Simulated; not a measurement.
## 1T-CaBr2 4 layers, AA: dipole of the cell against applied field, fitted and tested on a withheld row

System: 1T-CaBr2 4 layers, AA, 8 Br and 4 Ca in the cell. Cell as run: a = 4.213, b = 4.213, c = 39.910 Å, angles 90.0, 90.0, 120.0°, 12 atoms. From the study “4-layer 1T-CaBr2 (AA) in a perpendicular field”.

Method: plane-wave DFT, PBE-D3(BJ), built-in PAW (set soft_1); response to a field along the normal, atoms held; PAW set soft_1. The program's warnings: xc potential rough in thin density. Semilocal functionals give gaps that are too small, and excitons are not included. Spin-orbit coupling is left out.

Computed values, one withheld:

| applied field (V/Å) | dipole of the cell (e·Å) |
| --- | --- |
| -0.1 | -0.1426 |
| 0 | 0.0000 |
| 0.1 | 0.1426 |
| 0.2 | ? |
| 0.3 | 0.4279 |

Q: Choose a law, fit it, and give the withheld dipole of the cell (applied field = 0.2 V/Å).

**Law.** In a weak field the induced dipole is proportional to the field, so the points should lie on a straight line whose intercept is the permanent dipole. In symbols, p = c0 + c1 F, with dipole of the cell in e·Å.

**Fit.** Least squares on 4 rows: the means are 0.075 for F and 0.106975 for the value; the sums about the means are Sxx = 0.0875 and Sxy = 0.124797. So c1 = Sxy/Sxx = 1.42626 and c0 = 0.106975 − c1 × 0.075 = 5.7143e-6.

| applied field (V/Å) | computed | fit | computed − fit |
| --- | --- | --- | --- |
| -0.1 | -0.1426 | -0.14262 | 0.00002 |
| 0 | 0.0000 | 0.00001 | -0.00001 |
| 0.1 | 0.1426 | 0.14263 | -0.00003 |
| 0.3 | 0.4279 | 0.42788 | 0.00002 |

The slope, 1.43 e Å²/V, is the response of the cell; times 14.40 eV Å it is a polarisability volume α of 20.5 Å³. Over the cell's area of 15.37 Å², 4πα/A = 16.8 Å, which in a slab model is d (1 − 1/ε).

**Prediction.** At applied field = 0.2 V/Å the law predicts 0.28526 e·Å. The computed value is 0.2852 e·Å, within one unit of its last digit of the prediction. The row lies between fitted rows, so this is an interpolation. The miss is of the size of the rounding of the printed values.

Measured cost of this study's runs, whether or not they are used above (PBE-D3(BJ), CaBr2, 12 atoms, k-mesh 12×12×1, cutoff 420 eV), all on 4 threads of Intel Xeon Platinum 8488C (Sapphire Rapids), shared host:

| run | runs | wall time |
| --- | --- | --- |
| SCF, bands and DOS | 1 | 35 s |
| SCF and bands | 4 | 34 to 37 s each |

[Hosts, paths, dates, database ids (printed as entryN), source tags and the programs' standing remarks are cut or masked in the printed files.]

[Maps of the electrostatic potential energy from the program leave out the sawtooth potential of an applied field or a dipole correction, so their vacuum need not be flat; planar profiles and work functions include it.]
